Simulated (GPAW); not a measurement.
# graphene, current along zigzag, 2 cells wide; a Ni atom over a ring: current against bias, fitted and tested on a withheld row

System: graphene, current along zigzag, 2 cells wide; a Ni atom over a ring, 96 C and 1 Ni in the cell. Cell as run: a = 8.522, b = 12.000, c = 29.520 Å, angles 90.0, 90.0, 90.0°, 97 atoms. From the study “The basis that the transmission of graphene, current along zigzag, 2 cells wide; a Ni atom over a ring needs”.

Method: GPAW LCAO, PAW setups; Landauer transmission from Green's functions with principal layers (ASE), zero bias; GPAW LCAO, PAW setups; Landauer transmission from Green's functions with principal layers (ASE), zero bias (GPAW 26.7.0). Settings shared by all rows: szp(dzp) basis, PBE, grid spacing 0.18 Å, smearing width 0.1 eV, energies (-1.5, 1.5, 0.075) eV, broadening 0.001 eV, 5×1×2 SCF mesh, 9 k-points along the leads, period 7.38 Å, temperature 500 K, collinear spin, repeats 2, starting moments on C and Ni, summing to 2 μB. The geometry was built from estimated bond lengths and not relaxed, so the numbers describe this model structure. The currents use the zero-bias T(E) throughout, which holds only while the bias is small against the distance to the nearest feature. One magnetic start was tried; another order may lie lower.

Current through one cell, from the zero-bias transmission. not self-consistent under bias; the bias window is split evenly.

The table, with one value held back:

| bias (V) | current (μA) |
| --- | --- |
| 0.1 | 0.8522 |
| 0.2 | 1.732 |
| 0.5 | 5.232 |
| 1 | 14.93 |
| 1.5 | ? |
| 2 | 51.49 |

Q: Fit the rows given and predict the current at bias = 1.5 V.

**Law.** With a transmission fixed at zero bias and a window split evenly, the current is odd in the bias: the first term is the conductance and the next ones follow the change of the transmission across the window. In symbols, I = c1 V + c3 V³ + c5 V⁵, with current in μA.

**Fit.** Least squares on 5 rows gives c1 = 8.6997, c3 = 6.8942 and c5 = -0.65822.

| bias (V) | computed | fit | computed − fit |
| --- | --- | --- | --- |
| 0.1 | 0.8522 | 0.8769 | -0.025 |
| 0.2 | 1.732 | 1.795 | -0.063 |
| 0.5 | 5.232 | 5.191 | 0.041 |
| 1 | 14.93 | 14.94 | -0.0057 |
| 2 | 51.49 | 51.49 | 4.0e-5 |

In this fit the linear term is a conductance of 0.112 G₀ (G₀ = 77.48 μS).

**Prediction.** At bias = 1.5 V the law predicts 31.32 μA. The computed value is 30.09 μA, 1.2 below the prediction (3.9 % of it). The row lies between fitted rows, so this is an interpolation.

So the prediction fails: the law follows the fitted rows but not this one.

The run (GPAW, transmission, PBE, LCAO, spin-polarised, NiC96, 97 atoms, k-mesh 5×1×2, basis szp(dzp), transverse mesh 15×1) took 44 min on 1 thread of Arm Neoverse V1, shared host.

[Hosts, paths, dates, database ids (printed as entryN), source tags and the programs' standing remarks are cut or masked in the printed files.]
